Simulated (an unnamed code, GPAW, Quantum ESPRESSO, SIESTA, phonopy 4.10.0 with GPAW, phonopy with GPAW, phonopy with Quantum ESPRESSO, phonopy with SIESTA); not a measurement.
# NbTe2 (P-6m2): modes at Γ in several programs, part 3 of 3

Aim: the zone-centre modes of NbTe2 (P-6m2) from the forces on displaced atoms, in more than one program.

unnamed code; DFT LDA, scalar-relativistic, plane waves, PAW (first level; the others are named where they enter).

So far, highest optical zone-centre mode (no LO-TO term) (cm⁻¹): step 5 (reference phonons by linear response, LDA) 254; step 8 (force constants by phonopy, Quantum ESPRESSO LDA) 258; step 12 (from forces to phonons, SIESTA LDA DZP (own cell)) 278.

### Step 14. Atoms to rest in the given cell, GPAW LDA szp(dzp)

The cell is kept, and the atoms are brought to rest at this level, so that the force constants belong to its own geometry. Atomic orbitals (szp(dzp)) on a grid make a smaller and less complete basis than plane waves.

This step: DFT LDA, scalar-relativistic, numerical atomic orbitals (szp(dzp)), GPAW PAW setups (GPAW 26.7.0).

relax.py reads:

```python
import os
import numpy as np
from ase.io import read, write
from gpaw import GPAW, FermiDirac
from ase.constraints import FixSymmetry
from ase.optimize import BFGS

def calculator(label):
    return GPAW(mode='lcao', basis='szp(dzp)', h=0.2, xc='LDA', kpts={'size': (12, 12, 1), 'gamma': True},
                occupations=FermiDirac(0.1), convergence={'density': 1e-7}, maxiter=200, txt=label + '.txt')

atoms = read('POSCAR')
atoms.set_constraint(FixSymmetry(atoms, symprec=1e-3))
atoms.calc = calculator('relax')
opt = BFGS(atoms, trajectory='relax.traj')
if not opt.run(fmax=0.002, steps=80):
    raise RuntimeError('relaxation not converged')
print('cell', atoms.cell.cellpar().round(4), 'volume per atom', round(atoms.get_volume() / len(atoms), 4))
```

POSCAR reads:

```
Nb Te
 1.0000000000000000
     3.5909998550796622   -0.0000000000288890    0.0000000000000000
    -1.7954999275148122    3.1098970994996695    0.0000000000000000
     0.0000000000000000    0.0000000000000000   31.0000000000000000
 Nb  Te 
   1   2
Direct
  0.3333333333333334  0.6666666666666667  0.3225806451666667
  0.6666666666666664  0.3333333333333332  0.3817425463332977
  0.6666666666666664  0.3333333333333332  0.2634187440000355
```

Launch:

```
> mpirun -n 2 gpaw python relax.py
```

The log of the run:

```text
[clock times left out]
Step          Energy          fmax
BFGS:    0      -18.905150        0.370038
BFGS:    1      -18.908682        0.298123
BFGS:    2      -18.915637        0.026126
BFGS:    3      -18.915694        0.001200
cell [  3.591   3.591  31.     90.     90.    120.   ] volume per atom 115.3989
cell [  3.591   3.591  31.     90.     90.    120.   ] volume per atom 115.3989
```

Step by step:

```csv
step,energy less that of the first step (eV),largest force (eV/Å)
1,0.0000,0.3700
2,-0.0035,0.2981
3,-0.0105,0.0261
4,-0.0105,0.0012
```

The atoms that moved most (Å):

```csv
atom,dx,dy,dz,length
Te2,0.000,0.000,0.029,0.029
Te3,0.000,0.000,-0.029,0.029
```

The relaxed structure:

```
Nb Te
1.0
     3.59100    0.00000    0.00000
    -1.79550    3.10990    0.00000
     0.00000    0.00000   31.00000
Nb Te
1 2
Cartesian
  0.0000 2.0733 10.0000
  1.7955 1.0366 11.8633
  1.7955 1.0366 8.1367
```

Worked out from the results:

```
area per atom : 3.723 Å²
```

The free energy falls by 3.5 meV an atom, and the optimiser's largest gradient ends at 0.001 eV/Å.

### Step 15. Forces on displaced atoms, GPAW LDA szp(dzp)

In this tall cell the chosen directions point almost along c, so the in-plane shifts are only some thousandths of an Å and the in-plane and shear modes carry more noise.

forces.py reads:

```python
import os
import numpy as np
from ase.io import read, write
from gpaw import GPAW, FermiDirac
from glob import glob
from ase.parallel import parprint, world

def calculator(label):
    return GPAW(mode='lcao', basis='szp(dzp)', h=0.2, xc='LDA', kpts={'size': (12, 12, 1), 'gamma': True},
                occupations=FermiDirac(0.1), convergence={'density': 1e-7}, maxiter=200, txt=label + '.txt')

forces = []
for name in sorted(glob('POSCAR-*')):
    atoms = read(name, format='vasp')
    atoms.calc = calculator(name.replace('POSCAR', 'disp'))
    forces.append(atoms.get_forces())
    parprint(name, 'energy', round(atoms.get_potential_energy(), 6), 'eV  largest force', round(float(abs(forces[-1]).max()), 5), 'eV/A', flush=True)
if world.rank == 0:
    np.save('forces.npy', np.array(forces))
```

POSCAR reads:

```
Nb Te
 1.0000000000000000
     3.5909998778370382    0.0000000000000000    0.0000000000000000
    -1.7954999139185188    3.1098971336274466    0.0000000000000000
     0.0000000000000000    0.0000000000000000   31.0000000000000000
 Nb  Te 
   1   2
Direct
  0.3333333333333333  0.6666666666666666  0.3225806000000000
  0.6666666666666666  0.3333333333333333  0.3826878500000000
  0.6666666666666666  0.3333333333333333  0.2624733500000000
```

displace.py reads:

```python
import phonopy
from phonopy.interface.calculator import read_crystal_structure, write_supercells_with_displacements

cell, info = read_crystal_structure('POSCAR', interface_mode='vasp')
ph = phonopy.Phonopy(cell, supercell_matrix=[1, 1, 1], primitive_matrix='P')
ph.generate_displacements(distance=0.03)
write_supercells_with_displacements('vasp', ph.supercell, ph.supercells_with_displacements)
ph.save('phonopy_disp.yaml')
print(len(ph.supercells_with_displacements), 'displaced supercells of', len(ph.supercell), 'atoms')
```

Launch:

```
> python displace.py
> mpirun -n 2 gpaw python forces.py
```

The log of the run:

```text
POSCAR-001 energy -18.859027 eV  largest force 0.5158 eV/A
POSCAR-002 energy -18.861539 eV  largest force 0.29179 eV/A
POSCAR-003 energy -18.863504 eV  largest force 0.31014 eV/A
```

The largest force components lie between 0.29 and 0.52 eV/Å.

### Step 16. Force constants by phonopy, GPAW LDA szp(dzp)

phonons.py reads:

```python
import numpy as np
import phonopy

ph = phonopy.load('phonopy_disp.yaml', produce_fc=False, is_nac=False)
f = np.load('forces.npy')
ph.forces = f - f.mean(axis=1, keepdims=True)
ph.produce_force_constants()
ph.symmetrize_force_constants()
ph.run_qpoints([[0, 0, 0]])
print('THz', np.round(ph.qpoints.frequencies[0], 3))
ph.set_irreps([0, 0, 0], degeneracy_tolerance=0.05)
ph.show_irreps()
```

Launch:

```
> python phonons.py
```

The log of the run:

```text
THz [0.    0.    0.    3.163 3.163 4.733 5.963 5.963 7.855]

-------------------------------
  Irreducible representations
-------------------------------
q-point: [0. 0. 0.]
Point group: -6m2
Point group at q-point: -6m2

Original rotation matrices:

     1         2         3         4         5         6
 --------  --------  --------  --------  --------  --------
  1  0  0  -1  1  0   0 -1  0   1  0  0  -1  1  0   0 -1  0
  0  1  0  -1  0  0   1 -1  0   0  1  0  -1  0  0   1 -1  0
  0  0  1   0  0 -1   0  0  1   0  0 -1   0  0  1   0  0 -1

     7         8         9        10        11        12
 --------  --------  --------  --------  --------  --------
[...]
Transformation matrix:

 1.000  0.000  0.000
 0.000  1.000  0.000
 0.000  0.000  1.000

Rotation matrices after transformation matrix:

     E        S3        C3        sgh       C3        S3
 --------  --------  --------  --------  --------  --------
[...]
C'2       sgv       C'2       sgv       C'2       sgv
 --------  --------  --------  --------  --------  --------
[...]
-1  0  0   1 -1  0   0  1  0  -1  0  0   1 -1  0   0  1  0
  0  0 -1   0  0  1   0  0 -1   0  0  1   0  0 -1   0  0  1

Character table:

  1 (  -0.000): Not found. Try adjusting tolerance value in IRREPS.
    ( 3,   0.0) ( 2, 180.0) ( 0,   0.0) ( 1,   0.0) ( 0,   0.0) ( 2, 180.0)
    ( 1, 180.0) ( 1,   0.0) ( 1, 180.0) ( 1,   0.0) ( 1, 180.0) ( 1,   0.0)

  4 (   3.163): E''
    ( 2,   0.0) ( 1,   0.0) ( 1, 180.0) ( 2, 180.0) ( 1, 180.0) ( 1,   0.0)
[...]
6 (   4.733): A1'
[...]
7 (   5.963): E'
[...]
9 (   7.855): A2''
    ( 1,   0.0) ( 1, 180.0) ( 1,   0.0) ( 1, 180.0) ( 1,   0.0) ( 1, 180.0)
    ( 1, 180.0) ( 1,   0.0) ( 1, 180.0) ( 1,   0.0) ( 1, 180.0) ( 1,   0.0)
```

Numbers from this step:

* highest optical zone-centre mode (no LO-TO term): 262.0 cm⁻¹
* lowest optical zone-centre mode: 105.5 cm⁻¹

No LO-TO term; unit eigenvectors of the mass-weighted matrix. Modes at Γ, with each element's share of the kinetic energy:

```csv
mode,frequency (cm⁻¹),Nb %,Te %
1,0.0,27,73
2,0.0,27,73
3,0.0,27,73
4,105.5,0,100
5,105.5,0,100
6,157.9,0,100
7,198.9,73,27
8,198.9,73,27
9,262.0,73,27
```

The highest optical mode goes from 254 cm⁻¹ in the first level to 262 cm⁻¹ in the same cell.

### Step 17. The two compared: unnamed-code LDA and GPAW LDA szp(dzp)

Modes are paired by rank here, not by symmetry.

Numbers from this step:

```
root-mean-square difference : 7.47 cm⁻¹
largest difference          : 11.52 cm⁻¹
```

Mode numbers are those of the first run; the acoustic modes at Γ are left out. Frequencies side by side, by row:

```csv
q (reciprocal lattice),mode,unnamed-code LDA (cm⁻¹),GPAW LDA szp(dzp) (cm⁻¹)
0 0 0,4,93.97,105.5
0 0 0,5,93.97,105.5
0 0 0,6,157.5,157.9
0 0 0,7,197,198.9
0 0 0,8,197,198.9
0 0 0,9,254.2,262
```

The largest difference on the solved modes is 11.5 cm⁻¹, 4.5 % of the first level's highest frequency, between 94 and 105 cm⁻¹ as paired by rank.

### Step 18. All levels side by side

Results are set side by side.

Optical modes at the zone centre, no LO-TO term. Levels:

```csv
level,volume (Å³/atom),highest (cm⁻¹),median (cm⁻¹),lowest optical (cm⁻¹),imaginary modes,CPU time (s)
unnamed-code LDA,115.4,254.2,177.2,94,0,424.2
Quantum ESPRESSO LDA GBRV ultrasoft 40,115.4,257.6,176.9,94.1,0,-
SIESTA LDA DZP (own cell),110.1,277.8,161.1,98.3,0,-
GPAW LDA szp(dzp),115.4,262,178.4,105.5,0,-
```

The highest mode spans 254.2 to 277.8 cm⁻¹ over the rows.

### Step 19. What came out

- space group after relaxation: P-6m2
- area per atom: 3.72 Å²
- highest and lowest optical mode, unnamed-code LDA: 254 and 94 cm⁻¹
- highest and lowest optical mode, Quantum ESPRESSO LDA GBRV ultrasoft 40: 258 and 94 cm⁻¹
- highest and lowest optical mode, SIESTA LDA DZP (own cell): 278 and 98 cm⁻¹
- highest and lowest optical mode, GPAW LDA szp(dzp): 262 and 106 cm⁻¹
- highest optical zone-centre mode (no LO-TO term) (first level): 254.2 cm⁻¹

With unnamed-code LDA the optical modes of NbTe2 at the zone centre run from 94 to 254 cm⁻¹, so it is stable at Γ. In the first level's cell, Quantum ESPRESSO LDA GBRV ultrasoft 40 misses unnamed-code LDA by 0.57 %, and GPAW LDA szp(dzp), the farthest, misses it by 2.9 % of its highest frequency (root mean square). Each in its own relaxed cell, SIESTA LDA DZP misses unnamed-code LDA by 8.0 % of its highest frequency (root mean square). Of the further levels Quantum ESPRESSO LDA GBRV ultrasoft 40 and GPAW LDA szp(dzp) stand closest, 2.7 % apart by the same measure. Where modes are paired by rank, a crossing of modes can hide larger changes than these shares show. No row of the table has an imaginary mode at the zone centre; other wavevectors were not solved. These are harmonic frequencies at zero temperature: anharmonic shifts and linewidths and thermal expansion are left out. Spin-orbit coupling is left out, which can matter for the heavy elements here. The sheet is repeated along c with vacuum between and no cut of the Coulomb interaction. In a metal the frequencies hang on the k mesh and the smearing, most of all near Kohn anomalies. The runs are without spin polarisation, although the cell has an odd electron count or an open d or f shell, so a magnetic state was not tested. The sheet was typed on a prototype. The electrons are smeared by 0.1 eV in the forces, which acts like an electron temperature; in a metal or semimetal, modes can move by several per cent with it and with the k mesh.

[Host names and launcher messages were left out of these logs when they were recorded.]

[Logs are printed without paths, hosts, clocks, repeated set-up lines and the standing remarks that a program may print on its own settings, such as how far it seeks lower states.]

[Hosts, paths, dates, database ids (printed as entryN), source tags and the programs' standing remarks are cut or masked in the printed files.]

[This study's Quantum ESPRESSO runs used version 7.5.]
